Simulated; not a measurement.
# Photoemission of C(111) with F on 50 % of the top atoms and H on the rest, part 2 of 3

Aim: core-level components, unfolded bands and work function of C(111) with F on 50 % of the top atoms and H on the rest.

DFT, PBE, plane-wave PAW, scalar-relativistic; PAW set soft_1.

So far, gap on the k-mesh (eV): step 2 (relaxation) 2.82.

## (3) Layer-resolved bands, DOS and potential (continued)

Maxima picked by a test of local sharpness, so broad peaks and shoulders can be missing; peaks within 0.45 eV of a curve's cut are left out. Valence peaks, by row, the first 40 of 44 rows:

| photon energy (eV) | binding energy (eV) | height (% of the maximum within 13 eV) | main shell | its share (%) |
| --- | --- | --- | --- | --- |
| 21.2 | 10.24 | 34.25 | C 2p | 81.12 |
| 21.2 | 7.691 | 64.94 | C 2p | 81.1 |
| 21.2 | 5.691 | 80.96 | C 2p | 83.92 |
| 21.2 | 4.341 | 100 | C 2p | 76.86 |
| 21.2 | 3.241 | 86.91 | C 2p | 80.28 |
| 21.2 | 2.741 | 81.48 | C 2p | 82.79 |
| 21.2 | 0.8909 | 24.93 | C 2p | 92.79 |
| 21.2 | 0.2909 | 12.23 | C 2p | 93.87 |
| 100 | 24.84 | 28.35 | F 2s | 88.44 |
| 100 | 14.64 | 22.81 | C 2s | 69.06 |
| 100 | 10.29 | 30.59 | C 2s | 38.06 |
| 100 | 7.991 | 60.38 | F 2p | 57.65 |
| 100 | 6.441 | 63.16 | F 2p | 60.95 |
| 100 | 4.241 | 99.6 | F 2p | 73.15 |
| 100 | 3.941 | 100 | F 2p | 76.25 |
| 100 | 3.291 | 94.26 | F 2p | 75.68 |
| 100 | 0.8909 | 13.66 | C 2p | 49.83 |
| 100 | 0.2909 | 6.434 | C 2p | 52.33 |
| 1487 | 24.84 | 263.3 | F 2s | 96.76 |
| 1487 | 15.59 | 112.3 | C 2s | 86.38 |
| 1487 | 14.64 | 115.9 | C 2s | 87.44 |
| 1487 | 10.89 | 100 | C 2s | 78.94 |
| 1487 | 9.191 | 64.33 | C 2s | 73.1 |
| 1487 | 8.091 | 94.09 | C 2s | 51.4 |
| 1487 | 6.541 | 62.32 | C 2s | 54.23 |
| 1487 | 4.391 | 62.28 | F 2p | 43.16 |
| 1487 | 3.341 | 49.85 | F 2p | 54.7 |
| 1487 | 0.8409 | 8.808 | C 2s | 45.54 |
| 5415 | 24.84 | 306.6 | F 2s | 97.44 |
| 5415 | 15.59 | 114.8 | C 2s | 85.51 |
| 5415 | 14.69 | 118.1 | C 2s | 86.81 |
| 5415 | 10.94 | 100 | C 2s | 79.92 |
| 5415 | 9.241 | 62.34 | C 2s | 77.02 |
| 5415 | 8.141 | 86.96 | C 2s | 56.31 |
| 5415 | 4.991 | 39.76 | C 2s | 74.86 |
| 5415 | 0.7909 | 6 | C 2s | 68.96 |
| 5950 | 24.84 | 308.8 | F 2s | 97.46 |
| 5950 | 15.59 | 114.8 | C 2s | 85.43 |
| 5950 | 14.69 | 118.1 | C 2s | 86.74 |
| 5950 | 10.94 | 100 | C 2s | 79.89 |

The planar mean, electrostatic potential oscillates, so the rows of the table below give means over windows of 1 Å about each position, cut where the curve ends. Its maxima inside the range that stand out by 2 % of the span (Å: eV): 7.3: -0.210, 9.3: -1.20, 11.5: -1.31, 13.4: -0.423, 17.2: 6.20. Its minima: 7.0: -0.957, 8.3: -19.0, 10.4: -19.1, 12.6: -19.3, 13.9: -2.46.

From the valence-band maximum. The planar mean, electrostatic potential by z; means over each step:

| z (Å) | planar mean, electrostatic potential (eV) |
| --- | --- |
| 0 | 4.66 |
| 1 | 3.84 |
| 2 | 3.61 |
| 3 | 3.61 |
| 4 | 3.61 |
| 5 | 3.59 |
| 6 | 3.21 |
| 7 | -0.0634 |
| 8 | -12.4 |
| 9 | -8.28 |
| 10 | -11.9 |
| 11 | -9.36 |
| 12 | -10.9 |
| 13 | -10.0 |
| 14 | -1.09 |
| 15 | 5.13 |
| 16 | 6.19 |
| 17 | 6.20 |
| 18 | 6.20 |
| 19 | 6.20 |
| 20 | 6.06 |

Shapes are the site's partial DOS without matrix elements, which overweights lines from ligand s bands. Table of intensity by emission energy less the core level's binding energy, zero at the valence-band maximum; read off at these points; 7 of 8 lines; values in % of the unpolarised maximum:

| emission energy less the core level's binding energy (eV) | F K | F K, E along x | F K, E along y | F K, E along z | C K | C K, E along x | C K, E along y |
| --- | --- | --- | --- | --- | --- | --- | --- |
| -26.0 | 0.724 | 0.153 | 0.113 | 1.91 | 1.16 | 0.623 | 0.649 |
| -25.0 | 1.27 | 0.206 | 0.125 | 3.49 | 1.97 | 0.922 | 0.917 |
| -24.0 | 0.915 | 0.190 | 0.139 | 2.41 | 1.55 | 0.928 | 0.879 |
| -23.0 | 0.514 | 0.175 | 0.157 | 1.21 | 1.20 | 0.963 | 0.947 |
| -22.0 | 0.391 | 0.184 | 0.178 | 0.811 | 1.36 | 1.25 | 1.25 |
| -21.0 | 0.376 | 0.204 | 0.204 | 0.719 | 2.06 | 1.98 | 1.98 |
| -20.0 | 0.421 | 0.233 | 0.240 | 0.791 | 3.82 | 3.81 | 3.83 |
| -19.0 | 0.529 | 0.273 | 0.292 | 1.02 | 6.34 | 6.47 | 6.51 |
| -18.0 | 0.704 | 0.331 | 0.367 | 1.41 | 9.26 | 9.59 | 9.64 |
| -17.0 | 0.958 | 0.420 | 0.472 | 1.98 | 11.9 | 12.8 | 12.9 |
| -16.0 | 1.39 | 0.559 | 0.627 | 2.98 | 15.4 | 16.5 | 16.5 |
| -15.0 | 1.86 | 0.759 | 0.821 | 4.01 | 17.2 | 18.9 | 18.9 |
| -14.0 | 2.39 | 0.977 | 1.02 | 5.18 | 17.4 | 19.6 | 19.6 |
| -13.0 | 3.25 | 1.28 | 1.27 | 7.20 | 18.8 | 21.7 | 21.6 |
| -12.0 | 4.91 | 2.12 | 1.99 | 10.6 | 26.2 | 29.4 | 29.4 |
| -11.0 | 8.70 | 3.33 | 3.19 | 19.6 | 38.8 | 37.3 | 37.2 |
| -10.0 | 11.5 | 4.81 | 4.41 | 25.4 | 35.5 | 34.2 | 34.1 |
| -9.0 | 18.5 | 8.35 | 7.55 | 39.7 | 34.0 | 35.6 | 35.9 |
| -8.0 | 45.5 | 16.4 | 17.9 | 102 | 63.3 | 56.1 | 57.1 |
| -7.0 | 41.3 | 29.1 | 28.7 | 66.2 | 65.0 | 61.8 | 62.3 |
| -6.0 | 50.9 | 48.4 | 53.4 | 51.0 | 84.8 | 87.2 | 84.2 |
| -5.0 | 66.4 | 85.8 | 81.0 | 32.4 | 95.7 | 97.1 | 94.0 |
| -4.0 | 99.4 | 141 | 147 | 10.4 | 91.8 | 88.9 | 91.6 |
| -3.9 | 99.8 | 144 | 145 | 9.71 | 88.6 | 90.1 | 89.6 |
| -3.3 | 92.9 | 116 | 153 | 9.55 | 88.8 | 88.8 | 91.0 |
| -3.0 | 83.5 | 108 | 133 | 9.31 | 84.9 | 83.9 | 84.4 |
| -2.0 | 34.1 | 58.2 | 35.2 | 8.87 | 62.9 | 58.8 | 61.9 |
| -1.0 | 9.90 | 17.5 | 9.43 | 2.74 | 26.5 | 34.3 | 34.5 |
| 0.0 | 3.19 | 4.88 | 3.53 | 1.17 | 8.19 | 11.4 | 10.2 |
| 1.0 | 1.60 | 2.06 | 1.90 | 0.821 | 1.86 | 1.92 | 1.90 |

Window up to 7.8 eV. Shell moments, by row:

| element | shell | occupied states an atom | centre of occupied part (eV) | rms width of occupied part (eV) | centre up to the window's top (eV) | rms width up to the window's top (eV) |
| --- | --- | --- | --- | --- | --- | --- |
| F | 2s | 1.859 | -22.8 | 5.019 | -21.56 | 7.639 |
| F | 2p | 5.42 | -5.435 | 3.015 | -4.843 | 3.897 |
| H | 1s | 0.8291 | -7.111 | 4.098 | -2.442 | 7.093 |
| C | 2s | 0.9466 | -13.28 | 4.429 | -10.13 | 8.288 |
| C | 2p | 3.047 | -7.094 | 4.439 | -5.232 | 6.258 |

Shapes are the site's partial DOS without matrix elements, which overweights lines from ligand s bands. Emission peaks, by row, the first 40 of 43 rows:

| line | energy (eV) | height (%) |
| --- | --- | --- |
| F K | -7.941 | 45.68 |
| F K | -6.441 | 51.33 |
| F K | -3.891 | 100 |
| F K | -3.341 | 93.34 |
| F K, E along x | -3.841 | 145.3 |
| F K, E along y | -4.091 | 147.2 |
| F K, E along y | -3.291 | 154.1 |
| F K, E along z | -10.14 | 25.82 |
| F K, E along z | -8.041 | 103 |
| F K, E along z | -6.691 | 68.33 |
| F K, E along z | -3.241 | 9.606 |
| F K, E along z | -1.741 | 9.314 |
| C K | -14.54 | 18.36 |
| C K | -7.641 | 66.31 |
| C K | -5.741 | 86.99 |
| C K | -4.391 | 100 |
| C K | -3.241 | 89.45 |
| C K | -2.691 | 84.67 |
| C K | -0.8909 | 28.56 |
| C K | -0.2909 | 14.16 |
| C K, E along x | -7.291 | 63.89 |
| C K, E along x | -5.791 | 88.41 |
| C K, E along x | -4.991 | 97.38 |
| C K, E along x | -3.891 | 90.41 |
| C K, E along x | -3.341 | 89.16 |
| C K, E along x | -2.641 | 84.46 |
| C K, E along x | -1.441 | 48.21 |
| C K, E along x | -0.8409 | 39.08 |
| C K, E along y | -10.94 | 37.3 |
| C K, E along y | -7.241 | 62.85 |
| C K, E along y | -5.841 | 85.27 |
| C K, E along y | -4.891 | 94.61 |
| C K, E along y | -4.191 | 92.99 |
| C K, E along y | -3.291 | 91.67 |
| C K, E along y | -2.691 | 88.26 |
| C K, E along y | -0.8909 | 37.43 |
| C K, E along z | -10.44 | 46.46 |
| C K, E along z | -7.791 | 79.04 |
| C K, E along z | -6.541 | 87.54 |
| C K, E along z | -5.691 | 87.94 |

Table of broadened DOS, unweighted empty DOS by E, zero at the valence-band maximum; read off at these points:

| E (eV) | broadened DOS, unweighted empty DOS (states/eV/cell) |
| --- | --- |
| -0.97 | 0 |
| -0.77 | 0 |
| -0.57 | 0 |
| -0.27 | 0 |
| -0.07 | 0 |
| 0.03 | 0 |
| 0.13 | 0 |
| 0.33 | 0 |
| 0.63 | 0 |
| 0.83 | 0 |
| 1.03 | 0 |
| 1.23 | 0 |
| 1.43 | 0 |
| 1.73 | 0 |
| 1.93 | 8.1e-5 |
| 2.13 | 0.00185 |
| 2.33 | 0.0218 |
| 2.53 | 0.134 |
| 2.83 | 0.643 |
| 3.03 | 0.999 |
| 3.23 | 1.23 |
| 3.43 | 1.25 |
| 3.73 | 1.19 |
| 3.93 | 1.51 |
| 4.13 | 1.49 |
| 4.33 | 1.31 |
| 4.53 | 2.01 |
| 4.83 | 4.02 |
| 5.03 | 4.53 |
| 5.23 | 5.06 |
| 5.43 | 6.12 |
| 5.63 | 7.39 |
| 5.93 | 8.78 |
| 6.13 | 9.36 |
| 6.33 | 9.62 |
| 6.53 | 9.74 |
| 6.83 | 10.7 |
| 7.03 | 11.6 |
| 7.23 | 11.5 |

The spectra weight each projected shell by its atomic cross section (Dirac–Hartree–Slater) and angular factor, for linear light with the analyser at 0° from the polarisation. Broadening, on top of any smearing of the DOS itself: a Gaussian of 0.15 eV and a Lorentzian of 0.1 eV plus 0.08 times the binding energy (full widths), Fermi edge at 20 K. Each atom is damped by exp[−depth/(λ cos θ)], θ = 45° from the normal, λ from the universal curve. Curves are cut 10 eV under the photon energy, above any shell that the free atom's threshold puts out of reach, or at the lower edge of the window: 11.2 eV at 21.2 eV, 27 eV at 100 eV, 27 eV at 1486.7 eV, 27 eV at 5414.7 eV and 27 eV at 5950 eV. Dipole terms alone, which is rough above 3 keV; no background, satellites or final-state effects.

How the area divides among the shells (%):

| shell | 21.2 eV | 100 eV | 1486.7 eV | 5414.7 eV | 5950 eV |
| --- | --- | --- | --- | --- | --- |
| F 2s | 0.0 | 11.3 | 42.8 | 49.5 | 49.8 |
| F 2p | 10.3 | 44.6 | 6.4 | 1.6 | 1.4 |
| H 1s | 5.0 | 0.5 | 0.1 | 0.1 | 0.1 |
| C 2s | 2.7 | 20.3 | 48.5 | 48.4 | 48.3 |
| C 2p | 82.0 | 23.3 | 2.2 | 0.5 | 0.5 |

Cross sections used, in Mb an electron:

| shell | 21.2 eV | 100 eV | 1486.7 eV | 5414.7 eV | 5950 eV |
| --- | --- | --- | --- | --- | --- |
| F 2s | - | 0.28 | 0.0014 | 4.0e-5 | 3.0e-5 |
| F 2p | 2.0 | 0.42 | 1.3e-4 | 1.0e-6 | 6.9e-7 |
| H 1s | 1.9 | 0.019 | 3.0e-6 | 3.7e-8 | 2.7e-8 |
| C 2s | 0.58 | 0.18 | 3.1e-4 | 6.8e-6 | 5.1e-6 |
| C 2p | 2.7 | 0.079 | 9.8e-6 | 5.9e-8 | 4.0e-8 |

Regions along c: top from 11.8 to 18.1 Å, middle from 9.2 to 11.8 Å, bottom from 3.0 to 9.2 Å.

States with weight above 0.08 nearest the zero at K of the zone, within the window kept, -6.6 to 7.0 eV (levels that the program groups as degenerate share a row):

| E (eV) | weight, total | weight, top | weight, middle | weight, bottom |
| --- | --- | --- | --- | --- |
| -5.87 | 0.31 | 0.20 | 0.04 | 0.08 |
| -5.64 | 0.57 | 0.24 | 0.25 | 0.07 |
| -5.16 | 0.77 | 0.11 | 0.38 | 0.28 |
| -5.00 | 0.87 | 0.04 | 0.13 | 0.70 |
| -4.90 | 0.40 | 0.08 | 0.19 | 0.13 |
| -4.33 | 0.28 | 0.17 | 0.09 | 0.03 |
| -4.11 | 0.25 | 0.15 | 0.08 | 0.01 |
| -4.08 | 0.31 | 0.24 | 0.04 | 0.03 |
| -3.49 | 0.27 | 0.24 | 0.02 | 0.01 |
| -3.12 | 0.37 | 0.30 | 0.06 | 0.01 |

States with weight above 0.08 nearest the zero at Γ of the zone, within the window kept, -6.6 to 7.0 eV (levels that the program groups as degenerate share a row):

| E (eV) | weight, total | weight, top | weight, middle | weight, bottom |
| --- | --- | --- | --- | --- |
| -3.21 | 0.15 | 0.10 | 0.02 | 0.03 |
| -2.55 | 0.27 | 0.24 | 0.03 | 0.00 |
| -2.02 | 0.98 | 0.19 | 0.59 | 0.20 |
| -1.96 | 0.94 | 0.13 | 0.58 | 0.23 |
| -1.55 | 0.90 | 0.24 | 0.37 | 0.30 |
| -1.06 | 0.97 | 0.46 | 0.06 | 0.46 |
| -0.96 | 0.95 | 0.43 | 0.06 | 0.47 |
| -0.05 | 0.99 | 0.25 | 0.41 | 0.32 |
| 0.00 | 0.98 | 0.30 | 0.39 | 0.28 |
| 2.82 | 1.00 | 0.01 | 0.04 | 0.86 |

States with weight above 0.08 nearest the zero at M of the zone, within the window kept, -6.6 to 7.0 eV (levels that the program groups as degenerate share a row):

| E (eV) | weight, total | weight, top | weight, middle | weight, bottom |
| --- | --- | --- | --- | --- |
| -5.11 | 0.50 | 0.31 | 0.07 | 0.11 |
| -4.85 | 0.50 | 0.18 | 0.13 | 0.18 |
| -4.72 | 0.50 | 0.21 | 0.09 | 0.20 |
| -4.09 | 0.50 | 0.24 | 0.04 | 0.22 |
| -3.75 | 0.50 | 0.16 | 0.11 | 0.23 |
| -3.36 | 0.50 | 0.10 | 0.20 | 0.20 |
| -3.01 | 0.50 | 0.14 | 0.21 | 0.15 |
| -2.79 | 0.50 | 0.23 | 0.18 | 0.09 |
| -2.62 | 0.50 | 0.31 | 0.14 | 0.06 |
| 5.27 | 0.50 | 0.23 | 0.23 | 0.04 |

The largest force component on a free atom is 0.016 eV/Å, so the atoms are at rest for these settings too.

## (4) Z+1 stand-in on atom 8

System of this step: H6C23NF2. The cell holds 32 atoms: 2 F, 6 H, 23 C and 1 N. Cell: a = 5.044 Å, b = 5.044 Å, c = 21.024 Å, α = 90.0°, β = 90.0°, γ = 60.0°. It derives from C. Regions: ad, 4 atoms (2 F and 2 H); L1, 4 atoms (3 C and 1 N); L2, 4 atoms (4 C); L3, 4 atoms (4 C); mid, 4 atoms (4 C); rest, 12 atoms (8 C and 4 H). Vacuum lies along c.

An atom with a screened core hole acts much like the next element, so total energies with that element on different sites give core-level shifts.

The input, input.yaml:

```yaml
crystal:
  lattice:
    - [5.044499777, 0.0, 0.0]
    - [2.5222498885, 4.3686649563, 0.0]
    - [0.0, 0.0, 21.0236689229]
  atoms:
    - { symbol: F, position: [-0.0001066285, 0.000213257, 0.6719578018] }
    - { symbol: F, position: [0.4998933715, 0.000213257, 0.6719578018] }
    - { symbol: H, position: [0.0001887237, 0.4996225525, 0.6582515657] }
    - { symbol: H, position: [0.5001887237, 0.4996225525, 0.6582515657] }
    - { symbol: C, position: [-0.0004469835, 0.0008939671, 0.6052015519] }
    - { symbol: C, position: [0.4995530165, 0.0008939671, 0.6052015519] }
    - { symbol: C, position: [0.000275856, 0.499448288, 0.6060378481] }
    - { symbol: "N", position: [0.500275856, 0.499448288, 0.6060378481] }
    - { symbol: C, position: [0.832653534, 0.334692932, 0.5821686258] }
    - { symbol: C, position: [0.332653534, 0.334692932, 0.5821686258] }
    - { symbol: C, position: [0.8338545498, 0.8322909004, 0.5821796869] }
    - { symbol: C, position: [0.3338545498, 0.8322909004, 0.5821796869] }
    - { symbol: C, position: [0.8335435166, 0.3329129669, 0.5083267319] }
    - { symbol: C, position: [0.3335435166, 0.3329129669, 0.5083267319] }
    - { symbol: C, position: [0.833135827, 0.8337283461, 0.5082395292] }
    - { symbol: C, position: [0.333135827, 0.8337283461, 0.5082395292] }
    - { symbol: C, position: [0.1665961515, 0.1668076971, 0.4837335822] }
    - { symbol: C, position: [0.6665961515, 0.1668076971, 0.4837335822] }
    - { symbol: C, position: [0.166737367, 0.666525266, 0.4838402483] }
    - { symbol: C, position: [0.666737367, 0.666525266, 0.4838402483] }
    - { symbol: C, position: [0.1666666665, 0.166666667, 0.410244859] }
    - { symbol: C, position: [0.6666666665, 0.166666667, 0.410244859] }
    - { symbol: C, position: [0.1666666665, 0.666666667, 0.410244859] }
    - { symbol: C, position: [0.6666666665, 0.666666667, 0.410244859] }
    - { symbol: C, position: [0.0, 0.0, 0.385755694] }
    - { symbol: C, position: [0.5, 0.0, 0.385755694] }
    - { symbol: C, position: [0.0, 0.5, 0.385755694] }
    - { symbol: C, position: [0.5, 0.5, 0.385755694] }
    - { symbol: H, position: [0.0, 0.0, 0.332958059] }
    - { symbol: H, position: [0.5, 0.0, 0.332958059] }
    - { symbol: H, position: [0.0, 0.5, 0.332958059] }
    - { symbol: H, position: [0.5, 0.5, 0.332958059] }
kpoints:
  mp_grid: { grid: [6, 6, 1] }
scf:
  occupations: { method: fermi_dirac, width: 0.02 }
  n_extra_bands: 25
hamiltonian:
  xc: pbe
  pseudopotentials: { kind: paw, paw: { folder: soft_1 } }
output:
  forces: true
  write_potential: true
  volumetric_format: []
efield:
  axis: 3
  dipole_correction: true
```

The run is started by

```console
$ dft run input.yaml --threads 4 --pin off --max-ram 11264MiB --backend cpu --events-out ev --progress --plain --runs-dir out
```

Run time: 36 s. Hardware: 4 threads of Arm Neoverse V1, shared host; peak memory 1.3 GiB.

This run has no spin polarisation although its electron count is odd.

This step gave:

| Property | Result |
| --- | --- |
| free energy | -7860.9653 eV |
| energy at zero smearing | -7860.9618 eV |
| smearing term TS | 0.006981 eV |
| Fermi energy | 4.434 eV |
| symmetry operations | 2 |

## (5) Z+1 stand-in on atom 9

System of this step: H6C23NF2. The cell holds 32 atoms: 2 F, 6 H, 23 C and 1 N. Cell: a = 5.044 Å, b = 5.044 Å, c = 21.024 Å, α = 90.0°, β = 90.0°, γ = 60.0°. It derives from C. Regions: ad, 4 atoms (2 F and 2 H); L1, 4 atoms (4 C); L2, 4 atoms (1 N and 3 C); L3, 4 atoms (4 C); mid, 4 atoms (4 C); rest, 12 atoms (8 C and 4 H). Vacuum lies along c.

The same swap on atom 9.

Changes to input.yaml since step 4:

```diff
@@ -13,4 +13,4 @@
     - { symbol: C, position: [0.000275856, 0.499448288, 0.6060378481] }
-    - { symbol: "N", position: [0.500275856, 0.499448288, 0.6060378481] }
-    - { symbol: C, position: [0.832653534, 0.334692932, 0.5821686258] }
+    - { symbol: C, position: [0.500275856, 0.499448288, 0.6060378481] }
+    - { symbol: "N", position: [0.832653534, 0.334692932, 0.5821686258] }
     - { symbol: C, position: [0.332653534, 0.334692932, 0.5821686258] }
```

Elapsed: 32 s, on 4 threads; peak memory 1.3 GiB.

This step gave:

| Property | Result |
| --- | --- |
| free energy | -7860.6316 eV |
| energy at zero smearing | -7860.6283 eV |
| smearing term TS | 0.006501 eV |
| Fermi energy | 4.568 eV |

## (6) Z+1 stand-in on atom 17

System of this step: H6C23NF2. The cell holds 32 atoms: 2 F, 6 H, 23 C and 1 N. Its edges and angles: a = 5.044 Å, b = 5.044 Å, c = 21.024 Å, α = 90.0°, β = 90.0°, γ = 60.0°. It derives from C. Regions: ad, 4 atoms (2 F and 2 H); L1, 4 atoms (4 C); L2, 4 atoms (4 C); L3, 4 atoms (4 C); mid, 4 atoms (1 N and 3 C); rest, 12 atoms (8 C and 4 H). Vacuum lies along c.

The same swap on atom 17.

Changes to input.yaml since step 5:

```diff
@@ -14,3 +14,3 @@
     - { symbol: C, position: [0.500275856, 0.499448288, 0.6060378481] }
-    - { symbol: "N", position: [0.832653534, 0.334692932, 0.5821686258] }
+    - { symbol: C, position: [0.832653534, 0.334692932, 0.5821686258] }
     - { symbol: C, position: [0.332653534, 0.334692932, 0.5821686258] }
@@ -22,3 +22,3 @@
     - { symbol: C, position: [0.333135827, 0.8337283461, 0.5082395292] }
-    - { symbol: C, position: [0.1665961515, 0.1668076971, 0.4837335822] }
+    - { symbol: "N", position: [0.1665961515, 0.1668076971, 0.4837335822] }
     - { symbol: C, position: [0.6665961515, 0.1668076971, 0.4837335822] }
```

Run time: 32 s. Hardware: 4 threads; peak memory 1.3 GiB; 2.1 min of CPU time.

This step gave:

* free energy: -7860.7503 eV
* energy at zero smearing: -7860.7479 eV
* smearing term TS: 0.004856 eV
* Fermi energy: 4.381 eV

(Continued in part 3 of 3.)

[Logs are printed without paths, hosts, clocks, repeated set-up lines and the standing remarks that a program may print on its own settings, such as how far it seeks lower states.]

[Hosts, paths, dates, database ids (printed as entryN), source tags and the programs' standing remarks are cut or masked in the printed files.]

[Maps of the electrostatic potential energy from the program leave out the sawtooth potential of an applied field or a dipole correction, so their vacuum need not be flat; work functions include it.]
